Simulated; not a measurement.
# Simulated STM of Cu(211)

Wanted: filled- and empty-state images of Cu(211).

Method: plane-wave DFT, r2SCAN, built-in PAW, in the first sound run; inputs show where later runs differ.

This is a report of a sequence of runs, with most program output left out.

## (1) Starting point

The cell holds 13 atoms: 13 Cu. Cell: a = 2.553 Å, b = 6.253 Å, c = 25.843 Å, α = 90.0°, β = 90.0°, γ = 90.0°. Vacuum lies along c.

## (2) Relaxation

The structure is relaxed first, because levels and dipoles at a surface follow the positions of the outer atoms.

input.yaml

```yaml
crystal:
  lattice:
    - [2.55265548, 0.0, 0.0]
    - [0.0, 6.25270342, 0.0]
    - [0.0, 0.0, 25.8426579714]
  atoms:
    - { symbol: Cu, position: [0.5, 0.0, 0.3289135355] }
    - { symbol: Cu, position: [0.0, 0.66666667, 0.3574279462] }
    - { symbol: Cu, position: [0.5, 0.33333333, 0.385942357] }
    - { symbol: Cu, position: [0.0, 0.0, 0.4144567677] }
    - { symbol: Cu, position: [0.5, 0.66666667, 0.4429711785] }
    - { symbol: Cu, position: [0.0, 0.33333333, 0.4714855892] }
    - { symbol: Cu, position: [0.5, 0.0, 0.5] }
    - { symbol: Cu, position: [0.0, 0.66666667, 0.5285144108] }
    - { symbol: Cu, position: [0.5, 0.33333333, 0.5570288215] }
    - { symbol: Cu, position: [0.0, 0.0, 0.5855432323] }
    - { symbol: Cu, position: [0.5, 0.66666667, 0.614057643] }
    - { symbol: Cu, position: [0.0, 0.33333333, 0.6425720538] }
    - { symbol: Cu, position: [0.5, 0.0, 0.6710864645] }
kpoints:
  mp_grid: { grid: [11, 5, 1] }
hamiltonian:
  xc: r2scan
scf:
  occupations: { method: fermi_dirac, width: 0.1 }
  convergence: { dr2_threshold: 1.0e-08 }
efield:
  axis: 3
  dipole_correction: true
  ramp_position: 0.97
  ramp_width: 0.06
relax:
  f_tol: 0.015
  max_steps: 90
  constraints: [{ sites: [0, 1, 2, 3] }]
output:
  write_potential: true
  write_density: true
  volumetric_format: npy
```

Command:

```bash
$ dft run input.yaml --threads 4 --pin off --max-ram 12288MiB --backend cpu --events-out ev --progress --plain --runs-dir out
```

Elapsed: 8.9 min, on 4 threads of Arm Neoverse V1, shared host; peak memory 3.1 GiB.

Relaxation path:

| step | energy less that of the first step (eV) | largest force component (eV/Å) |
| --- | --- | --- |
| 1 | 0.0000 | 0.6773 |
| 2 | -0.0619 | 0.4238 |
| 3 | -0.0977 | 0.0832 |
| 4 | -0.0988 | 0.0051 |

The run keeps the 2 symmetry operations that it works with, so distortions that break them were not tested.

The atoms that moved most (Å):

| atom | dx | dy | dz | length |
| --- | --- | --- | --- | --- |
| Cu13 | 0.000 | 0.067 | -0.272 | 0.281 |
| Cu12 | 0.000 | 0.015 | -0.148 | 0.148 |
| Cu10 | 0.000 | -0.040 | -0.125 | 0.131 |
| Cu9 | 0.000 | -0.007 | -0.080 | 0.081 |
| Cu7 | 0.000 | -0.020 | -0.062 | 0.066 |
| Cu8 | 0.000 | -0.022 | -0.062 | 0.065 |
| Cu11 | 0.000 | -0.012 | -0.056 | 0.057 |
| Cu5 | 0.000 | -0.022 | -0.035 | 0.042 |

This step gave:

- energy at zero smearing: -86202.4199 eV
- work function, upper face: 4.532 eV
- work function, lower face: 4.482 eV
- dipole along the normal: -0.004382 e·Å
- step between the vacuum levels: 0.04968 eV

The relaxation took 4 steps and lowered the energy by 0.099 eV; the largest force on the free atoms ends at 0.0051 eV/Å.

The work function of the upper face is 4.53 eV.

## (3) Images and spectra

This step: plane-wave DFT, r2SCAN, built-in PAW; Tersoff-Hamann images.

In the Tersoff-Hamann model the current follows the density of the states between the Fermi level and the bias, at the tip's place. That density is a faint tail, so the mesh is dense, empty bands are added and converged tightly, and narrow windows give the spectrum.

input.yaml

```yaml
crystal:
  lattice:
    - [2.55265548, 0.0, 0.0]
    - [0.0, 6.25270342, 0.0]
    - [0.0, 0.0, 25.8426579714]
  atoms:
    - { symbol: Cu, position: [0.5, 0.0, 0.3289135355] }
    - { symbol: Cu, position: [0.0, 0.66666667, 0.3574279462] }
    - { symbol: Cu, position: [0.5, 0.33333333, 0.385942357] }
    - { symbol: Cu, position: [0.0, 0.0, 0.4144567677] }
    - { symbol: Cu, position: [0.5, 0.6631823462, 0.4415989745] }
    - { symbol: Cu, position: [0.0, 0.3310457879, 0.4701656974] }
    - { symbol: Cu, position: [0.5, -0.0032685115, 0.4975835956] }
    - { symbol: Cu, position: [0.0, 0.6631235676, 0.5261332552] }
    - { symbol: Cu, position: [0.5, 0.33224107, 0.5539223009] }
    - { symbol: Cu, position: [0.0, -0.0063517403, 0.5807109945] }
    - { symbol: Cu, position: [0.5, 0.6646967732, 0.6119013946] }
    - { symbol: Cu, position: [0.0, 0.3357961743, 0.6368575378] }
    - { symbol: Cu, position: [0.5, 0.0107449947, 0.6605481925] }
kpoints:
  mp_grid: { grid: [24, 10, 1] }
hamiltonian:
  xc: r2scan
scf:
  occupations: { method: fermi_dirac, width: 0.05 }
  convergence: { dr2_threshold: 1.0e-09 }
  n_extra_bands: 26
efield:
  axis: 3
  dipole_correction: true
  ramp_position: 0.97
  ramp_width: 0.06
output:
  band_densities:
    - { e_range: [-0.3, 0] }
    - { e_range: [-1.0, 0] }
    - { e_range: [-2.0, 0] }
    - { e_range: [0, 0.3] }
    - { e_range: [0, 1.0] }
    - { e_range: [0, 2.0] }
    - { e_range: [-2.0, -1.8] }
    - { e_range: [-1.8, -1.6] }
    - { e_range: [-1.6, -1.4] }
    - { e_range: [-1.4, -1.2] }
    - { e_range: [-1.2, -1.0] }
    - { e_range: [-1.0, -0.8] }
    - { e_range: [-0.8, -0.6] }
    - { e_range: [-0.6, -0.4] }
    - { e_range: [-0.4, -0.2] }
    - { e_range: [-0.2, 0.0] }
    - { e_range: [0.0, 0.2] }
    - { e_range: [0.2, 0.4] }
    - { e_range: [0.4, 0.6] }
    - { e_range: [0.6, 0.8] }
    - { e_range: [0.8, 1.0] }
    - { e_range: [1.0, 1.2] }
    - { e_range: [1.2, 1.4] }
    - { e_range: [1.4, 1.6] }
    - { e_range: [1.6, 1.8] }
    - { e_range: [1.8, 2.0] }
  band_residual_tolerance: 0.0001
  dos: { projected: true, e_range: [-5, 4] }
  write_potential: true
  write_density: true
  volumetric_format: npy
```

It took 12 min on 4 threads; peak memory 6.6 GiB; 49 min of CPU time.

Numbers from this step:

| Quantity | Value |
| --- | --- |
| energy at zero smearing | -86202.4288 eV |
| work function, upper face | 4.553 eV |
| work function, lower face | 4.502 eV |
| dipole along the normal | -0.004469 e·Å |
| decay constant at -0.3 V | 1.148 Å⁻¹ |
| decay constant at -1 V | 1.188 Å⁻¹ |
| decay constant at -2 V | 1.241 Å⁻¹ |
| decay constant at +0.3 V | 1.135 Å⁻¹ |
| decay constant at +1 V | 1.118 Å⁻¹ |
| decay constant at +2 V | 1.006 Å⁻¹ |
| step between the vacuum levels | 0.05066 eV |

Tip height over the top atom over a1 and a2. Constant current at the density 2.365e-06 e/Å^3, sample bias +0.3 V.

Ten even steps from '0' (4.20 Å) to '9' (4.68 Å):
```
99999999999999999999
88888888888888888888
77777777777777777777
66666666666666666666
44455555555555555544
33333333333333333333
22222222222222222222
11111111111111111111
00000000000000000000
00000000000000000000
00000000000000000000
00000000000000000000
22222222222222222222
33333333333333333333
44444444444444444444
55555555555555555555
66666666666666666666
77777777777777777777
88888888888888888888
99999999999999999999
99999999999999999999
99999999999999999999
99999999999999999999
99999999999999999999
```
Columns: a1 from 0 to 0.95; rows upwards: a2 from 0 to 0.958.

Tip height over the top atom over a1 and a2. Constant current at the density 8.540e-06 e/Å^3, sample bias +1 V.

Ten even steps from '0' (4.15 Å) to '9' (4.70 Å):
```
99999999999999999999
88888888888888888888
77777777777777777777
66666666666666666666
44444444444444444444
33333333333333333333
22222222222222222222
00000000000000000000
00000000000000000000
00000000000000000000
00000000000000000000
11111111111111111111
22222222222222222222
33333333333333333333
44444444444444444444
66666666666666666666
77777777777777777777
88888888888888888888
88888888888888888888
99999999999999999999
99999999999999999999
99999999999999999999
99999999999999999999
99999999999999999999
```
Columns: a1 from 0 to 0.95; rows upwards: a2 from 0 to 0.958.

Tip height over the top atom over a1 and a2. Constant current at the density 2.288e-06 e/Å^3, sample bias -0.3 V.

Values in Å, 12 rows by 16 columns, each cell a mean:
```
4.60 4.60 4.60 4.60 4.60 4.60 4.60 4.60 4.60 4.60 4.60 4.60 4.60 4.60 4.60 4.60
4.53 4.53 4.53 4.53 4.53 4.54 4.54 4.54 4.54 4.54 4.54 4.54 4.53 4.54 4.54 4.53
4.44 4.44 4.44 4.44 4.44 4.44 4.44 4.44 4.44 4.44 4.44 4.44 4.44 4.44 4.44 4.44
4.35 4.35 4.35 4.35 4.35 4.35 4.35 4.35 4.35 4.35 4.35 4.35 4.35 4.35 4.35 4.35
4.29 4.29 4.29 4.29 4.29 4.29 4.29 4.29 4.29 4.29 4.29 4.29 4.29 4.29 4.29 4.29
4.30 4.30 4.30 4.30 4.30 4.30 4.30 4.30 4.30 4.30 4.30 4.30 4.30 4.30 4.30 4.30
4.36 4.36 4.36 4.36 4.36 4.36 4.36 4.36 4.36 4.36 4.36 4.36 4.36 4.36 4.36 4.36
4.45 4.45 4.45 4.44 4.44 4.44 4.44 4.44 4.44 4.44 4.45 4.44 4.44 4.44 4.44 4.44
4.53 4.53 4.53 4.53 4.53 4.53 4.53 4.53 4.53 4.53 4.53 4.53 4.53 4.53 4.53 4.53
4.60 4.60 4.60 4.60 4.60 4.60 4.60 4.60 4.60 4.60 4.60 4.60 4.60 4.60 4.60 4.60
4.64 4.64 4.64 4.64 4.64 4.64 4.64 4.64 4.64 4.64 4.64 4.64 4.64 4.64 4.64 4.64
4.64 4.64 4.64 4.64 4.64 4.64 4.64 4.64 4.64 4.64 4.64 4.64 4.64 4.64 4.64 4.64
```
Columns: a1 from 0 to 0.95; rows upwards: a2 from 0 to 0.958.

Tip height over the top atom over a1 and a2. Constant current at the density 3.654e-06 e/Å^3, sample bias -1 V.

Values in Å, 12 rows by 16 columns, each cell a mean:
```
4.59 4.59 4.59 4.59 4.59 4.59 4.59 4.59 4.59 4.59 4.59 4.59 4.59 4.59 4.59 4.59
4.52 4.52 4.52 4.52 4.52 4.52 4.52 4.53 4.53 4.53 4.52 4.52 4.52 4.52 4.52 4.52
4.43 4.43 4.43 4.43 4.43 4.43 4.43 4.43 4.43 4.43 4.43 4.43 4.43 4.43 4.43 4.43
4.35 4.35 4.35 4.35 4.35 4.35 4.35 4.35 4.35 4.35 4.35 4.35 4.35 4.35 4.35 4.35
4.30 4.30 4.30 4.30 4.30 4.30 4.30 4.30 4.30 4.30 4.30 4.30 4.30 4.30 4.30 4.30
4.31 4.31 4.31 4.31 4.31 4.31 4.31 4.31 4.31 4.31 4.31 4.31 4.31 4.31 4.31 4.31
4.37 4.37 4.37 4.37 4.37 4.37 4.37 4.37 4.37 4.37 4.37 4.37 4.37 4.37 4.37 4.37
4.46 4.46 4.46 4.46 4.46 4.46 4.46 4.46 4.46 4.46 4.46 4.46 4.46 4.46 4.46 4.46
4.54 4.54 4.54 4.54 4.54 4.54 4.54 4.54 4.54 4.54 4.54 4.54 4.54 4.54 4.54 4.54
4.60 4.60 4.60 4.60 4.60 4.60 4.60 4.60 4.60 4.60 4.60 4.60 4.60 4.60 4.60 4.60
4.63 4.63 4.63 4.63 4.63 4.63 4.63 4.63 4.63 4.63 4.63 4.63 4.63 4.63 4.63 4.63
4.63 4.63 4.63 4.63 4.63 4.63 4.63 4.63 4.63 4.63 4.63 4.63 4.63 4.63 4.63 4.63
```
Columns: a1 from 0 to 0.95; rows upwards: a2 from 0 to 0.958.

Density over a1 and a2. Constant height 4.5 Å over the top atom, sample bias -1 V.

Ten even steps from '0' (2.31 × 1e-6 e/Å³) to '9' (5.15 × 1e-6 e/Å³):
```
88888888888888888888
77777777777777777777
66666666666666666666
44444444444444444444
33333333333333333333
22222222222222222222
11111111111111111111
00000000000000000000
00000000000000000000
00000000000000000000
00000000000000000000
00000000000000000000
11111111111111111111
11111111111111111111
22222222222222222222
44444444444444444444
55555555555555555555
66666666666666666666
77777777777777777777
88888888888888888888
99999999999999999999
99999999999999999999
99999999999999999999
99999999999999999999
```
Columns: a1 from 0 to 0.95; rows upwards: a2 from 0 to 0.958.

Local density of states 4 A over the top atom against energy, zero at the Fermi level; values in e/(Å³ eV):

| energy (eV) | mean over the cell | over Cu (atom 13) |
| --- | --- | --- |
| -1.90 | 5.1e-6 | 9.2e-6 |
| -1.70 | 9.0e-6 | 1.7e-5 |
| -1.50 | 5.7e-6 | 9.8e-6 |
| -1.30 | 5.6e-6 | 9.3e-6 |
| -1.10 | 5.0e-6 | 8.6e-6 |
| -0.90 | 5.4e-6 | 7.5e-6 |
| -0.70 | 6.4e-6 | 9.5e-6 |
| -0.50 | 8.1e-6 | 1.2e-5 |
| -0.30 | 1.4e-5 | 2.0e-5 |
| -0.10 | 2.6e-5 | 3.8e-5 |
| 0.10 | 2.0e-5 | 3.0e-5 |
| 0.30 | 3.0e-5 | 4.7e-5 |
| 0.50 | 2.8e-5 | 4.5e-5 |
| 0.70 | 2.7e-5 | 4.1e-5 |
| 0.90 | 2.7e-5 | 4.2e-5 |
| 1.10 | 4.9e-5 | 8.1e-5 |
| 1.30 | 6.8e-5 | 1.0e-4 |
| 1.50 | 6.0e-5 | 9.1e-5 |
| 1.70 | 4.3e-5 | 6.3e-5 |
| 1.90 | 1.4e-4 | 2.6e-4 |

States from 0 to 2 eV. The planar mean of the window's density by height over the top atom:

| height over the top atom (Å) | planar mean of the window's density (e/Å³) |
| --- | --- |
| 1.50 | 0.0116 |
| 1.75 | 0.00771 |
| 2.00 | 0.00497 |
| 2.25 | 0.00314 |
| 2.50 | 0.00195 |
| 2.75 | 0.00120 |
| 3.00 | 7.4e-4 |
| 3.25 | 4.5e-4 |
| 3.50 | 2.7e-4 |
| 3.75 | 1.6e-4 |
| 4.00 | 9.9e-5 |
| 4.25 | 6.0e-5 |
| 4.50 | 3.6e-5 |
| 4.75 | 2.2e-5 |
| 5.00 | 1.3e-5 |
| 5.25 | 8.0e-6 |
| 5.50 | 4.9e-6 |
| 5.75 | 3.0e-6 |
| 6.00 | 1.8e-6 |
| 6.25 | 1.1e-6 |
| 6.50 | 6.7e-7 |
| 6.75 | 4.1e-7 |
| 7.00 | 2.4e-7 |

Projected DOS per atom over height of the atomic layer and energy from the Fermi level. Layers: Cu Cu Cu Cu Cu Cu Cu Cu Cu Cu Cu Cu Cu from below.

Ten even steps from '0' (0.05 states/eV) to '9' (5.79 states/eV), each cell a mean:
```
0000000000000
0000000000000
0000000000000
0000000000000
0000000000000
0000000000000
0000000000000
0000000000000
0000000000000
0000000000000
0000000000000
0000000000000
0000000000000
7644433343456
9866555665779
8664555554667
6765544444666
4565567655654
2334444443333
1223332334222
1124333334211
0012222122110
```
Columns: height of the atomic layer (Å) from 8.5 to 17.1 (not evenly spaced); rows upwards: energy from the Fermi level (eV) from -4.97 to 3.92.

Band density in the cb plane at fractional x = 0.500, with atoms of Cu within 0.2 Å of it.

Ten steps, logarithmic in the rise over the least value, from '0' (0.00 Å⁻³) to '9' (0.15 Å⁻³), each cell a mean:
```
01234578521222223489632222222576442100000000
01123444322222233345332222222344432100000000
00123333222222333333332223333333321100000000
00112333322223443333332223443333211000000000
00112233332234775333332223775332211000000000
00011233333235996333332224896322110000000000
00011223333334675333333223675322110000000000
00001122333333343322333333333322110000000000
00001122333333333322233333333332210000000000
00001122335532233333335533333332211000000000
00001122348953223333358853333333211000000000
00001122348963223333358953223333221000000000
00011223335642222333335643222333321100000000
00112333333332222333333332222233322100000000
00123443323322222333333322222233432100000000
01134456422222222466433222212576442110000000
01234589632222223599632222213797543110000000
```
Columns run along c (16.0 Å, from fractional 0.23 to 0.85 of the cell), rows up along b (6.3 Å). Atoms in or near the plane, at fractional coordinates: Cu at (0.33, 0.00), Cu at (0.39, 0.33), Cu at (0.44, 0.66), Cu at (0.50, 0.00), Cu at (0.55, 0.33), Cu at (0.61, 0.66), Cu at (0.66, 0.01).

Band density in the cb plane at fractional x = 0.500, with atoms of Cu within 0.2 Å of it.

Ten steps, logarithmic in the rise over the least value, from '0' (0.00 Å⁻³) to '9' (0.49 Å⁻³), each cell a mean:
```
00123578521222222488532222212576432100000000
00123444321122222345322222222344321100000000
00112332221222222233222222223333221000000000
00012232222223443322222223443332210000000000
00011223222224785322222223785322110000000000
00001223322225996322222224996322100000000000
00001122222224775222222223775322100000000000
00001122222222333222222223333322100000000000
00000112233322222222223322223222110000000000
00000112235532222222235532222222110000000000
00000112348962222222358953222332210000000000
00001122348962222222358963222332211000000000
00001122335642222222335642222233221000000000
00012233333332222222233322222223321000000000
00112343222222222233322222112233322100000000
00123466422222222366422222212576432100000000
00123589631222222599632222213798532100000000
```
Columns run along c (16.0 Å, from fractional 0.23 to 0.85 of the cell), rows up along b (6.3 Å). Atoms in or near the plane, at fractional coordinates: Cu at (0.33, 0.00), Cu at (0.39, 0.33), Cu at (0.44, 0.66), Cu at (0.50, 0.00), Cu at (0.55, 0.33), Cu at (0.61, 0.66), Cu at (0.66, 0.01).

Band density in the cb plane at fractional x = 0.500, with atoms of Cu within 0.2 Å of it.

Values in units of 1e0 Å⁻³, 9 rows by 16 columns, each cell a mean:
```
0.0 0.1 2.1 0.2 0.0 0.0 0.8 0.6 0.0 0.0 0.5 1.1 0.0 0.0 0.0 0.0
0.0 0.0 0.1 0.0 0.0 0.1 0.0 0.0 0.0 0.1 0.1 0.1 0.0 0.0 0.0 0.0
0.0 0.0 0.0 0.0 0.1 2.4 0.1 0.0 0.0 1.9 1.0 0.0 0.0 0.0 0.0 0.0
0.0 0.0 0.0 0.0 0.1 1.5 0.1 0.0 0.0 1.2 0.6 0.0 0.0 0.0 0.0 0.0
0.0 0.0 0.0 0.1 0.1 0.0 0.0 0.0 0.1 0.0 0.0 0.0 0.0 0.0 0.0 0.0
0.0 0.0 0.0 1.1 1.9 0.0 0.0 0.2 2.4 0.1 0.0 0.0 0.0 0.0 0.0 0.0
0.0 0.0 0.0 0.6 1.0 0.0 0.0 0.1 1.4 0.0 0.0 0.0 0.0 0.0 0.0 0.0
0.0 0.0 0.2 0.0 0.0 0.0 0.1 0.1 0.0 0.0 0.1 0.2 0.0 0.0 0.0 0.0
0.0 0.1 4.1 0.4 0.0 0.0 1.3 1.0 0.0 0.0 1.4 3.1 0.1 0.0 0.0 0.0
```
Columns run along c (16.0 Å, from fractional 0.23 to 0.85 of the cell), rows up along b (6.3 Å). Atoms in or near the plane, at fractional coordinates: Cu at (0.33, 0.00), Cu at (0.39, 0.33), Cu at (0.44, 0.66), Cu at (0.50, 0.00), Cu at (0.55, 0.33), Cu at (0.61, 0.66), Cu at (0.66, 0.01).

By hand: a state at energy E under a flat barrier decays with κ = 0.512 √(barrier in eV) Å⁻¹. For the window at +0.3 V the mean barrier is 4.55 − (+0.15) = 4.40 eV, so κ = 1.07 Å⁻¹ for states at the zone centre; the fit gives 1.13 Å⁻¹. It is larger, as for states with momentum along the surface, which decay faster.

Over the biases and setpoints the corrugation runs from 0.35 to 0.84 Å.

## (4) Another functional: hamiltonian.xc = "rpbe"

This step: plane-wave DFT, RPBE, built-in PAW; Tersoff-Hamann images, but for the change named below.

The geometry is kept and the functional is RPBE; other changes against the main runs: but for the change named below files and cutoff 500 → 420.

input.yaml, the sections that differ from step 3:

```yaml
hamiltonian:
  xc: rpbe
output:
  band_densities: [{ e_range: [-1.0, 0] }, { e_range: [0, 1.0] }]
  write_potential: true
  write_density: true
  volumetric_format: npy
# crystal, kpoints, scf, efield: as in step 3
```

Wall time 5.3 min (4 threads); peak memory 4.8 GiB.

Numbers from this step:

- energy at zero smearing: -86191.8843 eV
- work function, upper face: 4.378 eV
- work function, lower face: 4.336 eV
- dipole along the normal: -0.003700 e·Å
- decay constant at -1 V: 1.135 Å⁻¹
- decay constant at +1 V: 1.066 Å⁻¹
- step between the vacuum levels: 0.04195 eV

Tip height over the top atom over a1 and a2. Constant current at the density 1.522e-04 e/Å^3, sample bias -1 V.

Ten even steps from '_' (2.60 Å) to '@' (3.23 Å):
```
@@@@@@@@@@@@@@@@@@@@@@@@@@@@@@@@@@@@
%%%%%%%%%%%%@@@@@@@@@@@@@@%%%%%%%%%%
######%%%%%%%%%%%%%%%%%%%%%%%%%%####
**************##########************
++++++++++++++++++++++++++++++++++++
------------==============----------
::::::::::::::::::::::::::::::::::::
________......................______
____________________________________
____________________________________
____________________________________
....................................
::::::::::::::::::::::::::::::::::::
------------------------------------
====================================
++++++++++++++++++++++++++++++++++++
**********##################********
############%%%%%%%%%%%%%%##########
%%%%%%%%%%%%%%%%%%%%%%%%%%%%%%%%%%%%
@@@@@@@@@@@@@@@@@@@@@@@@@@@@@@@@@@@@
@@@@@@@@@@@@@@@@@@@@@@@@@@@@@@@@@@@@
@@@@@@@@@@@@@@@@@@@@@@@@@@@@@@@@@@@@
@@@@@@@@@@@@@@@@@@@@@@@@@@@@@@@@@@@@
```
Columns: a1 from 0 to 0.944; rows upwards: a2 from 0 to 0.978.

Tip height over the top atom over a1 and a2. Constant current at the density 2.985e-04 e/Å^3, sample bias +1 V.

Ten even steps from '0' (2.46 Å) to '9' (3.28 Å):
```
999999999999999999
888888899999888888
778888888888888887
666666666666666666
555555555555555555
333333333333333333
222222222222222222
000000000000000000
000000000000000000
000000000000000000
000000000000000000
111111111111111111
222222222222222222
333333333333333333
555555555555555555
666666666666666666
777777777777777777
888888888888888888
889999999999999998
999999999999999999
999999999999999999
999999999999999999
999999999999999999
```
Columns: a1 from 0 to 0.944; rows upwards: a2 from 0 to 0.978.

The work function comes to 4.38 eV, -0.18 eV from the first level.

(Part 1 of 2 ends here.)

[Logs are printed without paths, hosts, clocks, repeated set-up lines and the standing remarks that a program may print on its own settings, such as how far it seeks lower states.]

[Hosts, paths, dates, database ids (printed as entryN), source tags and the programs' standing remarks are cut or masked in the printed files.]
